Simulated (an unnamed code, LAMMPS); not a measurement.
# Charge trapping in glassy 74TiO2-26ZrO2 (mol %) (105 atoms), part 2 of 5

Aim: add and remove one electron in glassy 74TiO2-26ZrO2 (mol %) (105 atoms), with atoms held and relaxed, and read trapping energy and localisation.

unnamed code; Kohn-Sham DFT, PBE, PAW (set soft_2), plane waves.

The cell: 26 Ti, 9 Zr and 70 O. The quench rate of 50 K/ps is many orders above laboratory rates. The network of bonds at the start is that of the classical potential that made the cell. The Brillouin zone is sampled at Γ only, in a cell whose shortest periodic width is 11 Å.

So far. Step 2 (Single point at the start): The r.m.s. force at the start is 0.54 eV/Å. Step 3 (Relaxation): The relaxation converged after 11 steps, 3.17 eV below its start, with a largest force component of 0.036 eV/Å.

## 4. Single point at the relaxed geometry

The electronic structure is read at the final geometry, in a run of its own.

Input file input.yaml:

```yaml
crystal:
  lattice:
    - [11.1141, 0.0, 0.0]
    - [0.0, 11.1141, 0.0]
    - [0.0, 0.0, 11.1141]
  atoms:
    - { symbol: Ti, position: [0.8718, 0.87815, 0.80536] }
    - { symbol: Ti, position: [0.87441, 0.57119, 0.69074] }
    - { symbol: Ti, position: [0.29713, 0.31934, 0.0002] }
    - { symbol: Ti, position: [0.87598, 0.69133, 0.40104] }
    - { symbol: Ti, position: [0.5664, 0.62806, 0.3685] }
    - { symbol: Ti, position: [0.28513, 0.20456, 0.30703] }
    [... 93 atom lines left out ...]
    - { symbol: O, position: [0.22316, 0.07502, 0.56382] }
    - { symbol: O, position: [0.69098, 0.09402, 0.98032] }
    - { symbol: O, position: [0.02571, 0.62198, 0.39105] }
    - { symbol: O, position: [0.37628, 0.70583, 0.11431] }
    - { symbol: O, position: [0.45488, 0.18182, 0.60098] }
    - { symbol: O, position: [0.67242, 0.33444, 0.82988] }
kpoints:
  mp_grid: { grid: [1, 1, 1] }
hamiltonian:
  xc: pbe
scf:
  occupations: { method: gaussian, width: 0.05 }
output:
  forces: true
  stress: true
  populations: true
  dos:
    method: { smearing: { sigma: 0.1 } }
    de: 0.1
    projected: { site_lists: { O: [O], Ti: [Ti], Zr: [Zr] } }
  eigenvalues: true
  write_density: true
  write_potential: true
  volumetric_format: npy
```

Started as:

```bash
> dft run input.yaml --threads 4 --pin off --max-ram 8192MiB --backend cpu --events-out ev --progress --plain --runs-dir out
```

Numbers of over 12 decimals in the logs are rounded to 6 here.

Output:

```text
[...]
Crystal: 105 atoms, lattice volume = 1372.849 Å³
Basis set: ecut = 420 eV, 26865 PW (Γ), exchange–correlation on 150×150×150 points (8 copies of the dense FFT grid, shifted against one another)
Bands: 525, of which v1, the nominal top of the filled ones, is band 420 counted from 1 (419 counted from 0)
Symmetry: 1 space group operations
[...]
k-points: 1
[...]
SCF iter   1: F=—  HF=-142512.147005 eV  |F-HF|=—  |Δ(HF+E_count)|=         —  Δρ=4.36e-3  dr2=2.88e-1  ethr=1.77e-3  ⟨swp⟩=4.0  Hψ=1953  notcnv=0  defer=20
[...]
SCF iter  12: F=-142512.118226 eV  HF=-142512.118226 eV  |F-HF|=2.44e-9  |Δ(HF+E_count)|=   1.44e-7  Δρ=2.14e-6  dr2=8.12e-8  ethr=1.19e-11  ⟨swp⟩=14.0  Hψ=3594  notcnv=0
SCF 1 converged in 12 iterations: F = -142512.118226 eV  dr2 = 8.12e-8
[...]
SCF converged after 12 iterations
Free energy (F): -142512.118226 eV
[...]
Internal energy: -142512.118226 eV  (E = F + TS)
E sigma→0 (E₀):  -142512.118226 eV
Fermi energy:    7.854496 eV
[...]
--- Forces (eV/Å), atoms counted from 1 ---
  atom   1  Ti     0.00767286     0.00141648    -0.00347878
  atom   2  Ti     0.00761355    -0.00008224    -0.00063490
  atom   3  Ti     0.01585118    -0.03664361     0.00168238
  atom   4  Ti     0.01008840     0.02307534    -0.00109915
  atom   5  Ti     0.00882087    -0.00133562     0.01191462
  atom   6  Ti     0.00149526    -0.00335455     0.01951459
  atom   7  Ti    -0.00205809     0.00154870    -0.00305392
  atom   8  Ti     0.01353168    -0.00248846    -0.01939864
  atom   9  Ti    -0.00979056     0.00764191     0.01476307
  atom  10  Ti     0.00136263     0.00620400    -0.00294024
  atom  11  Ti     0.01797196    -0.00840006    -0.00097339
  atom  12  Ti     0.00000210    -0.02327309     0.00166681
  atom  13  Ti    -0.00815886    -0.00289735     0.01297231
  atom  14  Ti    -0.01935899     0.01653988    -0.01408157
[...]
atom 104  O      0.00658494     0.00779388     0.00322484
  atom 105  O     -0.00628434     0.00256857     0.00757079
  max |Σ_I F_I| component: 6.11e-5 eV/Å
--- Stress (GPa, compression-positive) ---
       -1.515995      -0.694540      -0.939711
       -0.694540      -1.785870      -0.528177
       -0.939711      -0.528177      -0.662804
  P = ⅓ Tr σ = -1.3216 GPa (-13.216 kbar)
--- Band table (eV) ---
[...]
--- Löwdin populations: 105 sites ---
  site symbol       q [e]
     0     Ti     10.6415
     1     Ti     10.6413
     2     Ti     10.6685
[...]
104      O      6.6901
  spilling = 0.003688 (of n_electrons = 840.000000)
```

Elapsed: 12 s, on 4 threads of AMD EPYC 9R45, shared host; peak memory 2.3 GiB.

Numbers from this run:

| Item | Value |
| --- | --- |
| free energy | -142512.1182 eV |
| free energy per atom | -1357.2583 eV/atom |
| SCF cycles | 12 |
| pressure | -1.322 GPa |
| r.m.s. force component | 0.00876 eV/Å |
| longest force | 0.03996 eV/Å |
| Fermi energy | 7.854 eV |
| gap (highest filled to lowest empty level) | 2.674 eV |
| spilling of the projection | 0.003688 |

Löwdin charges by element and coordination (they lack the spilled electrons, 0.030 e an atom on average):

```
element  coordination  atoms  mean charge (e)  spread   least    most
      O           all     70           -0.643  0.0484  -0.722  -0.535
      O             2     22           -0.591  0.0307  -0.665  -0.535
      O             3     44           -0.664  0.0328  -0.721  -0.572
      O             4      4           -0.704  0.0213  -0.722  -0.669
     Ti           all     26             1.34  0.0167    1.30    1.37
     Ti             4      5             1.33  0.0161    1.30    1.35
     Ti             5     14             1.35   0.013    1.32    1.37
     Ti             6      7             1.35  0.0205    1.32    1.37
     Zr           all      9             1.46  0.0225    1.42    1.50
     Zr             6      4             1.47  0.0099    1.46    1.48
     Zr             7      4             1.47  0.0313    1.42    1.50
     Zr             8      1             1.45       0    1.45    1.45
```

States in the cell by windows of 1 eV, zero at the Fermi level; the larger projections on atomic orbitals stand beside the total:

```
from (eV)  to (eV)  total   O p  Ti d  Zr d   O s
      -18      -17  103.2   0.3   5.8   2.5  88.2
      -17      -16    8.2   0.0   0.3   0.2   7.1
      -16       -7    0.0   0.0   0.0   0.0   0.0
       -7       -6    0.9   0.6   0.1   0.1   0.0
       -6       -5   84.8  59.2  14.8   6.6   0.4
       -5       -4  105.5  77.7  19.2   4.4   0.5
       -4       -3   93.1  76.1  10.8   2.7   0.8
       -3       -2   99.5  88.4   6.7   1.9   0.6
       -2       -1   36.2  33.5   1.6   0.4   0.2
       -1        1    0.0   0.0   0.0   0.0   0.0
        1        2   50.9   4.5  42.7   2.3   0.5
        2        3   84.5  12.5  59.6   8.1   1.6
```

Between -26 and -18 eV lie 29 more states.

The stored curve holds about 560 of the 840 electrons; the rest, give or take the few that broadening carries across the Fermi level, lie in deeper levels below its range.

The levels nearest the highest filled one (over half full), pooled over k-points and spins:

```
level less the highest filled one (eV)  occupation
                                -0.247           2
                                -0.216           2
                                -0.202           2
                                -0.160           2
                                -0.093           2
                                     0           2
                                  2.67           0
                                  2.69           0
                                  2.76           0
                                  2.79           0
                                  2.82           0
                                  2.85           0
```

Electrostatic potential energy in the ac plane at fractional y = 0.193, with atoms of Ti and Zr and O within 0.2 Å of it. With pseudopotentials it is smooth inside the atoms' cores, unlike the true potential.

Ten even steps from '_' (-44 eV) to '@' (13 eV), each cell a mean:
```
++==**%%@@@@@@@@@@@@@@@@@@@@@@@@##++==++##@@@@@@@@@@@@@@@@%%**
____..++%%@@%%%%@@@@@@@@@@@@@@%%++::::::==%%@@@@@@@@@@@@%%**::
______==%%@@@@@@@@@@@@@@@@@@@@%%==::::::==##@@@@@@@@@@@@%%++__
____::**%%@@@@@@%%%%%%@@@@@@%%%%##==--==**%%@@@@@@@@@@@@%%##--
****####%%@@@@%%**++++##%%@@%%@@@@%%##%%%%@@@@@@@@@@@@@@@@%%##
@@%%**----##%%**::____::**%%@@@@@@@@@@@@@@%%%%@@%%%%@@@@@@@@@@
@@@@==____++%%++______..**%%@@@@@@@@@@@@%%**########%%@@@@@@@@
@@@@##====##%%**--....--##%%%%@@@@@@@@@@@@%%%%##****##@@@@@@@@
%%##**##%%%%@@%%##****####==--++%%%%%%%%%%@@%%%%####%%##%%@@@@
++::__..==##%%@@@@@@@@@@**::__::##%%####%%@@@@@@@@%%++..::**%%
--______..**%%@@@@@@@@@@@@**==**%%%%%%%%%%@@@@@@@@@@++..::++##
==______::##%%@@@@@@@@@@@@@@@@@@@@@@%%%%@@@@@@@@@@@@@@####%%%%
##++====**%%@@@@@@@@@@@@@@@@@@@@@@@@@@@@@@@@@@@@@@@@@@@@@@@@%%
@@%%%%%%%%@@@@@@%%%%@@@@@@@@@@@@@@@@@@@@@@@@@@@@@@@@@@@@@@@@@@
@@@@@@@@@@@@%%##****##%%@@@@@@@@@@@@@@@@@@@@@@@@@@@@@@@@@@@@@@
@@@@@@@@@@%%##==::::--**%%@@@@@@@@@@@@@@@@@@@@@@@@@@@@@@@@@@@@
@@@@@@@@@@%%**--::::::++%%@@@@@@@@%%@@@@@@@@@@@@@@@@@@@@@@@@@@
@@@@@@@@@@@@##==--::==##%%@@@@%%==--**@@@@@@@@@@%%%%@@@@@@@@@@
@@@@@@@@@@@@@@%%####%%%%@@@@@@##--::++@@@@@@@@%%####%%%%@@@@@@
@@@@@@@@@@@@@@@@%%%%@@@@@@@@@@@@####%%@@@@@@@@@@%%%%%%%%@@@@@@
@@@@@@@@@@@@@@@@@@%%@@@@@@@@@@@@@@@@@@@@@@@@@@@@@@%%%%%%@@@@@@
@@@@@@@@@@@@@@@@@@@@@@@@@@@@@@@@@@@@@@@@@@@@@@@@@@@@@@##==--**
@@@@@@@@@@@@@@@@@@@@@@@@@@@@@@@@@@@@@@@@@@@@@@@@@@@@@@++..__--
%%%%%%@@@@@@@@@@@@@@@@@@@@@@@@@@@@%%%%%%@@@@@@@@@@@@@@%%==--**
```
Columns run along a (11.1 Å; values clipped at the 3rd and 97th percentile), rows up along c (11.1 Å). Atoms in or near the plane, at fractional coordinates: Ti at (0.29, 0.31), Ti at (0.59, 0.90), Zr at (0.03, 0.89), Zr at (0.08, 0.54), O at (0.89, 0.57), O at (0.93, 0.05), O at (0.12, 0.73), O at (0.45, 0.60).

Valence density in the ac plane at fractional y = 0.193, with atoms of Ti and Zr and O within 0.2 Å of it. It is the smooth field of the valence electrons, not physical close to the nuclei.

Ten steps, logarithmic in the rise over the least value, from '_' (0.0 e/Å³) to '@' (9.1 e/Å³), each cell a mean:
```
++++==::::------::..______..::::--++**++--::::..____..::--====
######==----====--....____..::::++%%@@%%**--....______..::==**
%%%%##++::------::........::--==**@@@@@@**::..________..::==##
####**==::::::::......::::==++====**##**==....______..::::==**
==========--::::--++++----======--::::::::::::......::--------
::--**%%##++--==**####**==::::::......::--====--::..::::--::::
..==##@@@@##==++##%%%%##==::::....__..::==++++==----::::......
..--++####++--==**####**======--::....::==++======----::::....
::--======--::::--====--++##%%**==::::::::----::----==++++--::
==**####++::::........--**%%@@%%++------::::....::==**%%%%**==
**%%##%%##--::........::==**##**==::------::......--**%%%%**==
++##%%##**--....______..::------::..::----::..__..::==++++==--
--++++++--::..________..........____........________..::::....
....::----::::..........::....________________________________
__..::--====----====--::::::..________________________________
____..--======**%%@@##==::............________________________
______..::::==##@@@@%%==......::====--::..__....::::....______
__________..::**%%%%**--....::++####**--....::--====--::______
____________..--====--::....::++##%%**==::..::==++++==::..____
____________..--==++==::..__..--++++==::....::--====--::....__
..__________..--====--::____....::::::..____....::::::------::
--..__________..::::::..____........____________....--++####**
==::__________........____..::::::............____..--**%%@@##
==::..__......::....____....::----::::..::::....__..::++####**
```
Columns run along a (11.1 Å), rows up along c (11.1 Å). Atoms in or near the plane, at fractional coordinates: Ti at (0.29, 0.31), Ti at (0.59, 0.90), Zr at (0.03, 0.89), Zr at (0.08, 0.54), O at (0.89, 0.57), O at (0.93, 0.05), O at (0.12, 0.73), O at (0.45, 0.60).

The highest filled and lowest empty levels differ by 2.67 eV (at Γ alone); a semilocal functional tends to put such gaps too low. In a disordered cell it changes from sample to sample, and tail or defect levels can set it. Mean Löwdin charges: O -0.64, Ti +1.34, Zr +1.46 e (they miss 0.37 % of the electrons, so they add up to more than the cell's charge). The largest share in the top eV of filled states is O p (93 % of the projected weight), and in the lowest eV of empty states Ti d (83 % of the projected weight).

## 5. An extra electron, atoms held

The electron count changes by one with the atoms held: a vertical process, on a uniform background, with spin and a narrow Fermi–Dirac smearing. Its energy against the neutral cell hangs on the program's zero of potential.

Input file input.yaml:

```yaml
crystal:
  lattice:
    - [11.1141, 0.0, 0.0]
    - [0.0, 11.1141, 0.0]
    - [0.0, 0.0, 11.1141]
  atoms:
    [... the 105 atom lines of step 4 ...]
total_charge: -1
kpoints:
  mp_grid: { grid: [1, 1, 1] }
hamiltonian:
  xc: pbe
scf:
  occupations: { method: fermi_dirac, width: 0.01 }
  lower_state_search: "off"
output:
  forces: true
  stress: true
  populations: true
  dos:
    method: { smearing: { sigma: 0.15 } }
    de: 0.1
    projected: { site_lists: { O: [O], Ti: [Ti], Zr: [Zr] } }
  eigenvalues: true
  write_density: true
  write_potential: true
  volumetric_format: npy
magnetization:
  spin_polarized: true
  initial_magnetization: 1
```

Output:

```text
[...]
Crystal: 105 atoms, lattice volume = 1372.849 Å³
Basis set: ecut = 420 eV, 26865 PW (Γ), exchange–correlation on 150×150×150 points (8 copies of the dense FFT grid, shifted against one another)
Bands: 526, of which v1, the nominal top of the filled ones, is band 421 counted from 1 (420 counted from 0)
Symmetry: 1 space group operations
[...]
k-points: 1
[...]
Starting moments: Σ|m| = 1 μB on 105 of 105 sites
[...]
SCF iter   1: F=—  HF=-142515.362165 eV  |F-HF|=—  |Δ(HF+E_count)|=         —  Δρ=2.88e-2 (↑2.88e-2 ↓2.87e-2)  dr2=6.39e1  dr2_m=1.16e-1  M=1.000 μB ∫|m|=1.046 μB  β_m=1.00  ethr=3.10e-3  ⟨swp⟩=4.0  Hψ=3756  notcnv=0  defer=61
[...]
spin=Collinear: Resta preconditioning applied to the charge; magnetization (m = ρ↑ − ρ↓) channel mixes plain (no charge-response kernel on spin).
SCF iter   2: F=—  HF=-142508.117894 eV  |F-HF|=—  |Δ(HF+E_count)|=         —  Δρ=2.00e-2 (↑2.00e-2 ↓1.98e-2)  dr2=2.99e1  dr2_m=5.55e-2  M=0.858 μB ∫|m|=0.974 μB  β_m=0.30  ethr=3.10e-3  ⟨swp⟩=3.0  Hψ=1833  notcnv=0  defer=182
[...]
SCF iter  10: F=—  HF=-142502.897231 eV  |F-HF|=—  |Δ(HF+E_count)|=   1.93e-2  Δρ=1.02e-3 (↑1.02e-3 ↓5.28e-4)  dr2=4.54e-2  dr2_m=2.99e-3  M=0.998 μB ∫|m|=1.194 μB  β_m=0.30  ethr=4.40e-6  ⟨swp⟩=4.5  Hψ=1816  notcnv=0  defer=166
[...]
spin-set hold released at iteration 10 (site moments contracting): the magnetisation degrees of freedom join the quasi-Newton model from the next iteration; the mixer history was flushed
SCF iter  11: F=—  HF=-142502.900603 eV  |F-HF|=—  |Δ(HF+E_count)|=   3.37e-3  Δρ=1.59e-3 (↑1.59e-3 ↓3.78e-4)  dr2=8.07e-2  dr2_m=8.04e-3  M=0.999 μB ∫|m|=1.201 μB  β_m=0.19  ethr=4.40e-6  ⟨swp⟩=5.0  Hψ=1824  notcnv=0  defer=166
SCF iter  12: F=—  HF=-142502.898583 eV  |F-HF|=—  |Δ(HF+E_count)|=   2.02e-3  Δρ=3.80e-4 (↑3.80e-4 ↓3.55e-4)  dr2=3.79e-3  dr2_m=9.61e-4  M=0.999 μB ∫|m|=1.203 μB  β_m=0.39  ethr=4.40e-6  ⟨swp⟩=3.0  Hψ=1114  notcnv=0  defer=166
[...]
SCF iter  25: F=-142502.902783 eV  HF=-142502.902783 eV  |F-HF|=5.18e-9  |Δ(HF+E_count)|=   1.92e-9  Δρ=5.49e-7 (↑5.49e-7 ↓2.65e-7)  dr2=1.27e-8  dr2_m=9.05e-10  M=1.000 μB ∫|m|=1.252 μB  β_m=0.42  ethr=1.19e-11  ⟨swp⟩=5.0  Hψ=4871  notcnv=0
SCF iter  26: F=-142502.902783 eV  HF=-142502.902783 eV  |F-HF|=2.62e-9  |Δ(HF+E_count)|=   1.95e-9  Δρ=3.71e-7 (↑3.71e-7 ↓1.69e-7)  dr2=5.99e-9  dr2_m=4.00e-10  M=1.000 μB ∫|m|=1.252 μB  ethr=1.51e-12  ⟨swp⟩=4.0  Hψ=4548  notcnv=0
SCF 1 converged in 26 iterations: F = -142502.902783 eV  dr2 = 5.99e-9
[...]
SCF converged after 26 iterations
Magnetization: 0.9997 μB (420.9999 up, 420.0001 down)
Absolute magnetization: 1.2505 μB (∫|ρ↑−ρ↓|, with the PAW one-centre terms)
[...]
Per-site moments (μB) at R_I (Å): [(0.00989592, 0.737493), (0.013623, 0.722234), (0.046062, 0.731153), (0.028375, 0.757887), (0.043063, 0.746016), [...]
Free energy (F): -142502.902783 eV
[...]
Internal energy: -142502.891571 eV  (E = F + TS)
E sigma→0 (E₀):  -142502.897177 eV
Entropy (-TS):   -0.011212 eV (-0.107 meV/atom)
Fermi energy:    9.260082 eV
[...]
Σ components = -142502.902783   (vs F -142502.902783, Δ=0.00e0)
--- Forces (eV/Å), atoms counted from 1 ---
  atom   1  Ti    -0.10515197    -0.03794490    -0.07373310
  atom   2  Ti    -0.12167152     0.00674216     0.03934652
  atom   3  Ti     0.10001649    -0.01686825    -0.03170292
  atom   4  Ti    -0.11251117     0.01083334    -0.05066595
[...]
atom 105  O     -0.05401087    -0.19978051    -0.09576832
  max |Σ_I F_I| component: 5.00e-5 eV/Å
--- Stress (GPa, compression-positive) ---
       -1.625936      -0.681844      -0.908134
       -0.681844      -1.781456      -0.549895
       -0.908134      -0.549895      -0.704771
  P = ⅓ Tr σ = -1.3707 GPa (-13.707 kbar)
--- Band table (eV) ---
[...]
--- Löwdin populations: 105 sites ---
  site symbol       q [e]    m [muB]
     0     Ti     10.6540     0.0156
     1     Ti     10.6542     0.0214
     2     Ti     10.6906     0.0739
[...]
104      O      6.6986    -0.0025
  spilling = 0.003706 (of n_electrons = 841.000000)
```

Wall time 37 s (4 threads); peak memory 3.7 GiB.

An extra electron, atoms held: the energy stands 9.22 eV above that of the reference, with a moment of 1.00 μB.

The levels nearest the highest filled one (over half full), pooled over k-points and spins:

```
level less the highest filled one (eV)  occupation
                                 -2.83           1
                                 -2.71           1
                                 -2.71           1
                                     0       0.755
                                0.0225       0.244
                                0.0828       0.001
                                 0.105           0
                                  0.11           0
```

Spin density in the ac plane at fractional y = 0.193, with atoms of Ti and Zr and O within 0.2 Å of it.

Ten even steps from '0' (-3.25 × 1e-3 e/Å³) to '9' (9.38 × 1e-3 e/Å³), each cell a mean:
```
2222222222333222454222222222222
2222222222332222377532222222222
2222222222222222358732222222222
2222222222222222235642222222222
2222222222222222223332222222222
2222222232222222222222222222222
2222222332232222222222222222222
2222222222222222222222222332222
2222222222222112223322222222222
2222222222222100234332222221222
2222222222222211233322222222332
3222222222222222222222222222222
2222222222222222222222222222222
2222222222222222222222222222222
2222222222222222222222222222222
2222222246533222222222222222222
2222222489532222222222222222222
2222222358322222212222222222222
2222222223222222112222222222222
2222222222222222222222222222222
2222222222222222222222222222222
2222222222222222222222222222222
2222222222332222222222222222222
2222222222333222333222222222222
```
Columns run along a (11.1 Å), rows up along c (11.1 Å). Atoms in or near the plane, at fractional coordinates: Ti at (0.29, 0.31), Ti at (0.59, 0.90), Zr at (0.03, 0.89), Zr at (0.08, 0.54), O at (0.89, 0.57), O at (0.93, 0.05), O at (0.12, 0.73), O at (0.45, 0.60).

[end of part 2 of 5]

[Logs are printed without paths, hosts, clocks, repeated set-up lines and the standing remarks that a program may print on its own settings, such as how far it seeks lower states.]

[Hosts, paths, dates, database ids (printed as entryN), source tags and the programs' standing remarks are cut or masked in the printed files.]
